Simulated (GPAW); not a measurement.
**Work function of OH/Ir(110) at several levels**

Wanted: work functions and dipole of OH/Ir(110), with the cost of each level.

Calculated with GPAW 26.7.0; GPAW, PAW setups; slab in vacuum, relaxation, in the first sound run; inputs show where later runs differ.

### Step 1. Set-up

The cell holds 7 atoms: 5 Ir, 1 O and 1 H. Cell: a = 3.840 Å, b = 2.715 Å, c = 25.184 Å, α = 90.0°, β = 90.0°, γ = 90.0°. Vacuum lies along c.

### Step 2. Relaxing the atoms

The atoms are relaxed first, since the surface dipole, and with it the work function, follows the positions of the outer layers. The lowest 3 atoms are held at bulk positions and keep their forces.

File run.py:

```python
import json
import numpy as np
from ase import Atoms
from ase.constraints import FixAtoms
from ase.optimize import BFGS
from gpaw import GPAW, PW

slab = Atoms(
    ['Ir', 'Ir', 'Ir', 'Ir', 'Ir', 'O', 'H'],
    positions=[
        [0.00000, 0.00000, 9.00000],
        [1.92000, 1.35765, 10.35765],
        [0.00000, 0.00000, 11.71529],
        [1.92000, 1.35765, 13.07294],
        [0.00000, 0.00000, 14.43058],
        [1.92000, 0.00000, 15.20421],
        [1.92000, 0.00000, 16.18421]],
    cell=[[3.84, 0.0, 0.0], [0.0, 2.71529, 0.0], [0.0, 0.0, 25.18421]],
    pbc=[True, True, False])

slab.calc = GPAW(mode=PW(500), xc='PBE', kpts={'size': (8, 12, 1), 'gamma': True},
                 occupations={'name': 'fermi-dirac', 'width': 0.1}, nbands='160%',
                 convergence={'density': 1e-05}, maxiter=200,
                 poissonsolver={'dipolelayer': 'xy'},
                 symmetry={'tolerance': 1e-3, 'extra_ids': [1, 1, 1, 0, 0, 0, 0]}, txt='slab.txt')
result = {}
slab.set_constraint(FixAtoms([0, 1, 2]))
path = []
opt = BFGS(slab, maxstep=0.2)
opt.attach(lambda: path.append((slab.get_potential_energy(), slab.positions.tolist(), slab.get_forces().tolist())))
result['relaxed'] = bool(opt.run(fmax=0.03, steps=40))
result['path'] = path
energy = slab.get_potential_energy()
fermi = slab.calc.get_fermi_level()
v = slab.calc.get_electrostatic_potential().mean((0, 1)) - fermi
n = slab.calc.get_pseudo_density().mean((0, 1))
L = slab.cell[2, 2]
z = np.arange(len(v)) * L / len(v)
low, high = slab.positions[:, 2].min(), slab.positions[:, 2].max()
below, above = np.interp([low - 6.8, high + 6.8], z, v)
slopes = [np.interp(x, z, np.gradient(v, z)) for x in (low - 6.8, high + 6.8)]
eps = np.array([[slab.calc.get_eigenvalues(k, s) for k in range(len(slab.calc.get_ibz_k_points()))]
                for s in range(slab.calc.get_number_of_spins())]) - fermi
top, bottom = eps[eps < 0].max(), eps[eps > 0].min()
dipole = slab.get_dipole_moment()[2]
print(f'energy {energy:.4f} eV, Fermi level {fermi:.4f} eV, dipole {dipole:.5f} e A')
print(f'potential 6.8 A off the faces, from the Fermi level: lower {below:.4f} eV, upper {above:.4f} eV')
print(f'slope of the potential there: lower {slopes[0]:.5f}, upper {slopes[1]:.5f} eV/A')
print(f'nearest levels on the mesh: {top:.4f} and {bottom:.4f} eV')
print('magnetic moment', round(slab.get_magnetic_moment(), 3))
result.update(energy=energy, fermi=fermi, dipole=dipole, below=below, above=above, slopes=slopes, edges=[top, bottom],
              z=z.tolist(), v=v.tolist(), n=n.tolist(), positions=slab.positions.tolist(),
              forces=slab.get_forces(apply_constraint=False).tolist(), moments=slab.get_magnetic_moments().tolist())
json.dump(result, open('result.json', 'w'))
```

On the command line:

```bash
$ OMP_NUM_THREADS=1 OPENBLAS_NUM_THREADS=1 python run.py
```

The log of the run:

```text
Step          Energy          fmax
BFGS:    0      -52.258273        3.634552
BFGS:    1      -52.459278        2.748251
BFGS:    2      -52.761080        3.278305
BFGS:    3      -52.899065        1.040208
BFGS:    4      -52.927508        0.837361
BFGS:    5      -53.041421        1.601878
BFGS:    6      -53.092226        1.534326
BFGS:    7      -53.137410        0.872429
BFGS:    8      -53.145969        0.147673
BFGS:    9      -53.146776        0.040095
BFGS:   10      -53.146836        0.016191
energy -53.0217 eV, Fermi level 1.3915 eV, dipole 0.11594 e A
potential 6.8 A off the faces, from the Fermi level: lower 4.9613 eV, upper 2.9376 eV
slope of the potential there: lower -0.00057, upper -0.00032 eV/A
nearest levels on the mesh: -0.0002 and 0.0134 eV
magnetic moment 0.0
```

Run time: 70 min. Hardware: 1 thread of Arm Neoverse V2, shared host; peak memory 0.53 GiB.

This run has no spin polarisation, although Ir can carry a moment.

Step by step:

| step | energy less that of the first step (eV) | largest force (eV/Å) |
| --- | --- | --- |
| 1 | 0.0000 | 3.6346 |
| 2 | -0.2039 | 2.7483 |
| 3 | -0.5107 | 3.2783 |
| 4 | -0.6519 | 1.0402 |
| 5 | -0.6801 | 0.8374 |
| 6 | -0.7932 | 1.6019 |
| 7 | -0.8431 | 1.5343 |
| 8 | -0.8873 | 0.8724 |
| 9 | -0.8955 | 0.1477 |
| 10 | -0.8964 | 0.0401 |
| 11 | -0.8966 | 0.0162 |

The atoms that moved most (Å):

| atom | dx | dy | dz | length |
| --- | --- | --- | --- | --- |
| O6 | 0.000 | 0.000 | 0.457 | 0.457 |
| H7 | 0.000 | 0.000 | 0.454 | 0.454 |
| Ir4 | 0.000 | 0.000 | 0.035 | 0.035 |
| Ir5 | 0.000 | 0.000 | -0.011 | 0.011 |

The relaxed structure:

```xyz
7
Lattice="3.8400 0.0000 0.0000 0.0000 2.7153 0.0000 0.0000 0.0000 25.1842" Properties=species:S:1:pos:R:3
Ir    0.0000    0.0000    9.0000
Ir    1.9200    1.3576   10.3576
Ir    0.0000    0.0000   11.7153
Ir    1.9200    1.3576   13.1083
Ir    0.0000    0.0000   14.4199
O     1.9200    0.0000   15.6607
H     1.9200    0.0000   16.6383
```

Numbers from this step:

| Property | Result |
| --- | --- |
| dipole along the normal | 0.1159 e·Å |
| levels nearest the Fermi level on the mesh | -1.93e-4, 0.01342 eV from the Fermi level |
| upper work function | 2.938 eV |
| lower work function | 4.961 eV |

The electrostatic potential energy of an electron (without an applied field's), less the Fermi level, planar mean oscillates, so the rows of the table below give means over windows of 1.4 Å about each position, cut where the curve ends. Its maxima inside the range that stand out by 2 % of the span (Å: eV): 0.6: 4.96, 9.7: -10.2, 11.0: -10.9, 12.4: -10.1, 13.8: -11.5, 15.3: -3.21, 16.3: 2.22. Its minima: 9.0: -17.6, 10.4: -19.0, 11.8: -18.8, 13.2: -19.0, 14.4: -18.3, 15.7: -6.03, 16.7: 1.29.

The electrostatic potential energy of an electron (without an applied field's), less the Fermi level, planar mean by z; means over each step:

| z (Å) | electrostatic potential energy of an electron (without an applied field's), less the Fermi level, planar mean (eV) |
| --- | --- |
| 0.70 | 4.83 |
| 2.10 | 4.96 |
| 3.50 | 4.96 |
| 4.90 | 4.96 |
| 6.30 | 4.90 |
| 7.70 | 2.42 |
| 9.10 | -12.9 |
| 10.50 | -14.7 |
| 11.90 | -14.5 |
| 13.30 | -15.0 |
| 14.70 | -11.5 |
| 16.10 | -0.939 |
| 17.50 | 2.61 |
| 18.90 | 2.93 |
| 20.30 | 2.94 |
| 21.70 | 2.94 |
| 23.10 | 2.94 |
| 24.50 | 3.02 |

The pseudo valence density, planar mean oscillates, so the rows of the table below give means over windows of 1.31 Å about each position, cut where the curve ends. Its maxima inside the range that stand out by 2 % of the span (Å: e/Å³): 9.0: 1.44, 10.4: 1.46, 11.8: 1.50, 13.1: 1.49, 14.4: 1.46, 15.7: 0.743. Its minima: 9.7: 0.692, 11.0: 0.685, 12.5: 0.675, 13.8: 0.733, 15.1: 0.521.

Pseudo valence density, planar mean against z; means over each step:

z (Å), pseudo valence density, planar mean (e/Å³) and a bar:
```
     4.58       0.00 
     5.90       0.00 
     7.21       0.03 #
     8.52       0.71 ####################
     9.82       1.04 #############################
    11.13       1.04 #############################
    12.45       1.01 ############################
    13.76       1.08 ##############################
    15.06       0.81 ######################
    16.38       0.27 #######
    17.69       0.01 
    19.00       0.00 
    20.31       0.00
```

The relaxation lowered the energy of the cell by 0.897 eV (energies extrapolated to zero smearing; the optimiser's log prints free energies). The largest force left on a free atom is 0.016 eV/Å.

### Step 3. Plane waves, PBE

With the geometry fixed, the planar mean of the potential gives the vacuum level on each side.

This step: GPAW, PAW setups; slab in vacuum (GPAW 26.7.0).

run.py, as its differences from that of step 2:

```diff
@@ -3,4 +3,2 @@
 from ase import Atoms
-from ase.constraints import FixAtoms
-from ase.optimize import BFGS
 from gpaw import GPAW, PW
@@ -13,6 +11,6 @@
         [0.00000, 0.00000, 11.71529],
-        [1.92000, 1.35765, 13.07294],
-        [0.00000, 0.00000, 14.43058],
-        [1.92000, 0.00000, 15.20421],
-        [1.92000, 0.00000, 16.18421]],
+        [1.92000, 1.35765, 13.10835],
+        [-0.00000, -0.00000, 14.41987],
+        [1.92000, 0.00000, 15.66071],
+        [1.92000, -0.00000, 16.63834]],
     cell=[[3.84, 0.0, 0.0], [0.0, 2.71529, 0.0], [0.0, 0.0, 25.18421]],
@@ -24,10 +22,4 @@
                  poissonsolver={'dipolelayer': 'xy'},
-                 symmetry={'tolerance': 1e-3, 'extra_ids': [1, 1, 1, 0, 0, 0, 0]}, txt='slab.txt')
+                 symmetry={'tolerance': 1e-3}, txt='slab.txt')
 result = {}
-slab.set_constraint(FixAtoms([0, 1, 2]))
-path = []
-opt = BFGS(slab, maxstep=0.2)
-opt.attach(lambda: path.append((slab.get_potential_energy(), slab.positions.tolist(), slab.get_forces().tolist())))
-result['relaxed'] = bool(opt.run(fmax=0.03, steps=40))
-result['path'] = path
 energy = slab.get_potential_energy()
```

The log of the run:

```text
energy -53.0217 eV, Fermi level 1.3915 eV, dipole 0.11614 e A
potential 6.8 A off the faces, from the Fermi level: lower 4.9614 eV, upper 2.9377 eV
slope of the potential there: lower -0.00059, upper -0.00031 eV/A
nearest levels on the mesh: -0.0002 and 0.0134 eV
magnetic moment 0.0
```

Run time: 6.9 min. Hardware: 1 thread; peak memory 0.52 GiB.

Numbers from this step:

```yaml
dipole_along_the_normal: 0.1161 e·Å
levels_nearest_the_fermi_level_on_the_mesh: -1.94e-4, 0.01341 eV from the Fermi level
```

The electrostatic potential energy of an electron (without an applied field's), less the Fermi level, planar mean oscillates, so the rows of the table below give means over windows of 1.4 Å about each position, cut where the curve ends. Its maxima inside the range that stand out by 2 % of the span (Å: eV): 0.6: 4.96, 9.7: -10.2, 11.0: -10.9, 12.4: -10.1, 13.8: -11.5, 15.3: -3.21, 16.3: 2.22. Its minima: 9.0: -17.6, 10.4: -19.0, 11.8: -18.8, 13.2: -19.0, 14.4: -18.3, 15.7: -6.03, 16.7: 1.29.

Electrostatic potential energy of an electron (without an applied field's), less the Fermi level, planar mean against z; means over each step:

(Unchanged from step 2.)

The pseudo valence density, planar mean oscillates, so the rows of the table below give means over windows of 1.31 Å about each position, cut where the curve ends. Its maxima inside the range that stand out by 2 % of the span (Å: e/Å³): 9.0: 1.44, 10.4: 1.46, 11.8: 1.50, 13.1: 1.49, 14.4: 1.46, 15.7: 0.743. Its minima: 9.7: 0.692, 11.0: 0.685, 12.5: 0.675, 13.8: 0.733, 15.1: 0.521.

The pseudo valence density, planar mean by z; means over each step:

| z (Å) | pseudo valence density, planar mean (e/Å³) |
| --- | --- |
| 4.58 | 2.5e-5 |
| 5.90 | 7.7e-4 |
| 7.21 | 0.0263 |
| 8.52 | 0.711 |
| 9.82 | 1.04 |
| 11.13 | 1.04 |
| 12.45 | 1.01 |
| 13.76 | 1.08 |
| 15.06 | 0.809 |
| 16.38 | 0.268 |
| 17.69 | 0.00953 |
| 19.00 | 1.8e-4 |
| 20.31 | 7.9e-6 |

Force by atom:

| atom | x (eV/Å) | y (eV/Å) | z (eV/Å) | size |
| --- | --- | --- | --- | --- |
| Ir1 | 0.00 | 0.00 | 1.46 | 1.46 |
| Ir2 | 0.00 | 0.00 | -1.25 | 1.25 |
| Ir3 | 0.00 | 0.00 | -0.22 | 0.22 |
| Ir4 | 0.00 | 0.00 | 0.01 | 0.01 |
| Ir5 | 0.00 | 0.00 | -0.02 | 0.02 |
| O6 | 0.00 | 0.00 | 0.00 | 0.00 |
| H7 | 0.00 | 0.00 | 0.00 | 0.00 |

The potential is flat to 5.9e-4 eV/Å where it is read, so the vacuum is wide enough.

### Step 4. OptPBE vdW: xc = "optPBE-vdW"

The same geometry under optPBE-vdW, to see how far the functional moves the levels against the vacuum (the van der Waals functionals take revPBE setups).

run.py, as its differences from that of step 3:

```diff
@@ -18,3 +18,3 @@
 
-slab.calc = GPAW(mode=PW(500), xc='PBE', kpts={'size': (8, 12, 1), 'gamma': True},
+slab.calc = GPAW(mode=PW(500), xc='optPBE-vdW', kpts={'size': (8, 12, 1), 'gamma': True},
                  occupations={'name': 'fermi-dirac', 'width': 0.1}, nbands='160%',
```

The log of the run:

```text
energy -137.1288 eV, Fermi level 1.2101 eV, dipole 0.10964 e A
potential 6.8 A off the faces, from the Fermi level: lower 5.1578 eV, upper 3.2467 eV
slope of the potential there: lower -0.00061, upper -0.00031 eV/A
nearest levels on the mesh: -0.0026 and 0.0145 eV
magnetic moment 0.0
```

Run time: 7 min. Hardware: 1 thread; peak memory 0.72 GiB.

Numbers from this step:

* dipole along the normal: 0.1096 e·Å
* levels nearest the Fermi level on the mesh: -0.002599, 0.01454 eV from the Fermi level
* upper work function: 3.247 eV
* lower work function: 5.158 eV

The electrostatic potential energy of an electron (without an applied field's), less the Fermi level, planar mean oscillates, so the rows of the table below give means over windows of 1.4 Å about each position, cut where the curve ends. Its maxima inside the range that stand out by 2 % of the span (Å: eV): 0.6: 5.16, 9.7: -10.2, 11.0: -10.8, 12.4: -10.0, 13.8: -11.5, 15.3: -3.13, 16.3: 2.38. Its minima: 9.0: -17.6, 10.4: -18.9, 11.8: -18.8, 13.2: -19.0, 14.4: -18.2, 15.7: -5.91, 16.7: 1.49.

Electrostatic potential energy of an electron (without an applied field's), less the Fermi level, planar mean against z; means over each step:

| z (Å) | electrostatic potential energy of an electron (without an applied field's), less the Fermi level, planar mean (eV) |
| --- | --- |
| 0.70 | 5.03 |
| 2.10 | 5.16 |
| 3.50 | 5.16 |
| 4.90 | 5.15 |
| 6.30 | 5.08 |
| 7.70 | 2.51 |
| 9.10 | -12.8 |
| 10.50 | -14.6 |
| 11.90 | -14.4 |
| 13.30 | -14.9 |
| 14.70 | -11.5 |
| 16.10 | -0.791 |
| 17.50 | 2.88 |
| 18.90 | 3.24 |
| 20.30 | 3.25 |
| 21.70 | 3.25 |
| 23.10 | 3.25 |
| 24.50 | 3.33 |

The pseudo valence density, planar mean oscillates, so the rows of the table below give means over windows of 1.31 Å about each position, cut where the curve ends. Its maxima inside the range that stand out by 2 % of the span (Å: e/Å³): 9.0: 1.44, 10.4: 1.46, 11.8: 1.5, 13.1: 1.49, 14.4: 1.46, 15.7: 0.744. Its minima: 9.7: 0.690, 11.0: 0.684, 12.5: 0.674, 13.8: 0.732, 15.1: 0.519.

Pseudo valence density, planar mean against z; means over each step:

| z (Å) | pseudo valence density, planar mean (e/Å³) |
| --- | --- |
| 4.58 | 3.9e-5 |
| 5.90 | 9.1e-4 |
| 7.21 | 0.0265 |
| 8.52 | 0.711 |
| 9.82 | 1.04 |
| 11.13 | 1.04 |
| 12.45 | 1.01 |
| 13.76 | 1.08 |
| 15.06 | 0.809 |
| 16.38 | 0.268 |
| 17.69 | 0.00986 |
| 19.00 | 2.4e-4 |
| 20.31 | 1.3e-5 |

Force by atom:

| atom | x (eV/Å) | y (eV/Å) | z (eV/Å) | size |
| --- | --- | --- | --- | --- |
| Ir1 | 0.00 | 0.00 | 0.79 | 0.79 |
| Ir2 | 0.00 | 0.00 | -1.38 | 1.38 |
| Ir3 | 0.00 | 0.00 | -0.22 | 0.22 |
| Ir4 | 0.00 | 0.00 | 0.18 | 0.18 |
| Ir5 | 0.00 | 0.00 | 0.42 | 0.42 |
| O6 | 0.00 | 0.00 | 0.14 | 0.14 |
| H7 | 0.00 | 0.00 | 0.08 | 0.08 |

The upper face's work function is 3.247 eV, against 2.938 eV in the first plane-wave PBE run at this geometry.

### Step 5. Self-consistent run: xc = "LDA"

The same geometry under LDA, to see how far the functional moves the levels against the vacuum.

run.py, as its differences from that of step 4:

```diff
@@ -18,3 +18,3 @@
 
-slab.calc = GPAW(mode=PW(500), xc='optPBE-vdW', kpts={'size': (8, 12, 1), 'gamma': True},
+slab.calc = GPAW(mode=PW(500), xc='LDA', kpts={'size': (8, 12, 1), 'gamma': True},
                  occupations={'name': 'fermi-dirac', 'width': 0.1}, nbands='160%',
```

The log of the run:

```text
energy -60.4867 eV, Fermi level 1.0910 eV, dipole 0.12457 e A
potential 6.8 A off the faces, from the Fermi level: lower 5.3178 eV, upper 3.1477 eV
slope of the potential there: lower -0.00060, upper -0.00031 eV/A
nearest levels on the mesh: -0.0022 and 0.0026 eV
magnetic moment 0.0
```

Run time: 7 min. Hardware: 1 thread; peak memory 0.52 GiB.

Numbers from this step:

| Item | Value |
| --- | --- |
| dipole along the normal | 0.1246 e·Å |
| levels nearest the Fermi level on the mesh | -0.002231, 0.002598 eV from the Fermi level |
| upper work function | 3.148 eV |
| lower work function | 5.318 eV |

The upper face's work function is 3.148 eV, against 2.938 eV in the first plane-wave PBE run at this geometry.

### Step 6. Self-consistent run: xc = "vdW-DF2"

The same geometry under vdW-DF2, to see how far the functional moves the levels against the vacuum (the van der Waals functionals take revPBE setups).

run.py, as its differences from that of step 5:

```diff
@@ -18,3 +18,3 @@
 
-slab.calc = GPAW(mode=PW(500), xc='LDA', kpts={'size': (8, 12, 1), 'gamma': True},
+slab.calc = GPAW(mode=PW(500), xc='vdW-DF2', kpts={'size': (8, 12, 1), 'gamma': True},
                  occupations={'name': 'fermi-dirac', 'width': 0.1}, nbands='160%',
```

The log of the run:

```text
energy -840.6160 eV, Fermi level 1.1536 eV, dipole 0.10387 e A
potential 6.8 A off the faces, from the Fermi level: lower 5.3230 eV, upper 3.5122 eV
slope of the potential there: lower -0.00063, upper -0.00026 eV/A
nearest levels on the mesh: -0.0077 and 0.0061 eV
magnetic moment 0.0
```

It took 8.2 min on 1 thread; peak memory 0.72 GiB.

This step gave:

* dipole along the normal: 0.1039 e·Å
* levels nearest the Fermi level on the mesh: -0.007686, 0.006132 eV from the Fermi level
* upper work function: 3.512 eV
* lower work function: 5.323 eV

The upper face's work function is 3.512 eV, against 2.938 eV in the first plane-wave PBE run at this geometry.

### Step 7. Self-consistent run: xc = "revPBE"

The same geometry under revPBE, to see how far the functional moves the levels against the vacuum.

run.py, as its differences from that of step 6:

```diff
@@ -18,3 +18,3 @@
 
-slab.calc = GPAW(mode=PW(500), xc='vdW-DF2', kpts={'size': (8, 12, 1), 'gamma': True},
+slab.calc = GPAW(mode=PW(500), xc='revPBE', kpts={'size': (8, 12, 1), 'gamma': True},
                  occupations={'name': 'fermi-dirac', 'width': 0.1}, nbands='160%',
```

The log of the run:

```text
energy -50.2677 eV, Fermi level 1.4895 eV, dipole 0.11410 e A
potential 6.8 A off the faces, from the Fermi level: lower 4.8247 eV, upper 2.8363 eV
slope of the potential there: lower -0.00059, upper -0.00030 eV/A
nearest levels on the mesh: -0.0043 and 0.0006 eV
magnetic moment 0.0
```

The job ended after 6.7 min (1 thread; peak memory 0.52 GiB).

Numbers from this step:

```yaml
dipole_along_the_normal: 0.1141 e·Å
levels_nearest_the_fermi_level_on_the_mesh: -0.004273, 6.39e-4 eV from the Fermi level
upper_work_function: 2.836 eV
lower_work_function: 4.825 eV
```

The upper face's work function is 2.836 eV, against 2.938 eV in the first plane-wave PBE run at this geometry.

### Step 8. Self-consistent run: xc = "RPBE"

The same geometry under RPBE, to see how far the functional moves the levels against the vacuum.

run.py, as its differences from that of step 7:

```diff
@@ -18,3 +18,3 @@
 
-slab.calc = GPAW(mode=PW(500), xc='revPBE', kpts={'size': (8, 12, 1), 'gamma': True},
+slab.calc = GPAW(mode=PW(500), xc='RPBE', kpts={'size': (8, 12, 1), 'gamma': True},
                  occupations={'name': 'fermi-dirac', 'width': 0.1}, nbands='160%',
```

The log of the run:

```text
energy -49.7019 eV, Fermi level 1.4963 eV, dipole 0.11178 e A
potential 6.8 A off the faces, from the Fermi level: lower 4.8070 eV, upper 2.8589 eV
slope of the potential there: lower -0.00059, upper -0.00030 eV/A
nearest levels on the mesh: -0.0044 and 0.0012 eV
magnetic moment 0.0
```

The job ended after 6.9 min (1 thread; peak memory 0.52 GiB).

Numbers from this step:

* dipole along the normal: 0.1118 e·Å
* levels nearest the Fermi level on the mesh: -0.004379, 0.001177 eV from the Fermi level
* upper work function: 2.859 eV
* lower work function: 4.807 eV

The electrostatic potential energy of an electron (without an applied field's), less the Fermi level, planar mean oscillates, so the rows of the table below give means over windows of 1.4 Å about each position, cut where the curve ends. Its maxima inside the range that stand out by 2 % of the span (Å: eV): 0.6: 4.81, 9.7: -10.3, 11.0: -11.0, 12.4: -10.2, 13.8: -11.6, 15.3: -3.32, 16.3: 2.10. Its minima: 9.0: -17.7, 10.4: -19.0, 11.8: -18.9, 13.2: -19.1, 14.4: -18.4, 15.7: -6.15, 16.7: 1.18.

Electrostatic potential energy of an electron (without an applied field's), less the Fermi level, planar mean against z; means over each step:

| z (Å) | electrostatic potential energy of an electron (without an applied field's), less the Fermi level, planar mean (eV) |
| --- | --- |
| 0.70 | 4.68 |
| 2.10 | 4.81 |
| 3.50 | 4.81 |
| 4.90 | 4.80 |
| 6.30 | 4.74 |
| 7.70 | 2.28 |
| 9.10 | -12.9 |
| 10.50 | -14.7 |
| 11.90 | -14.5 |
| 13.30 | -15.1 |
| 14.70 | -11.6 |
| 16.10 | -1.05 |
| 17.50 | 2.52 |
| 18.90 | 2.85 |
| 20.30 | 2.86 |
| 21.70 | 2.86 |
| 23.10 | 2.86 |
| 24.50 | 2.94 |

The upper face's work function is 2.859 eV, against 2.938 eV in the first plane-wave PBE run at this geometry.

[end of part 1 of 2]

[Logs are printed without paths, hosts, clocks, repeated set-up lines and the standing remarks that a program may print on its own settings, such as how far it seeks lower states.]

[Hosts, paths, dates, database ids (printed as entryN), source tags and the programs' standing remarks are cut or masked in the printed files.]
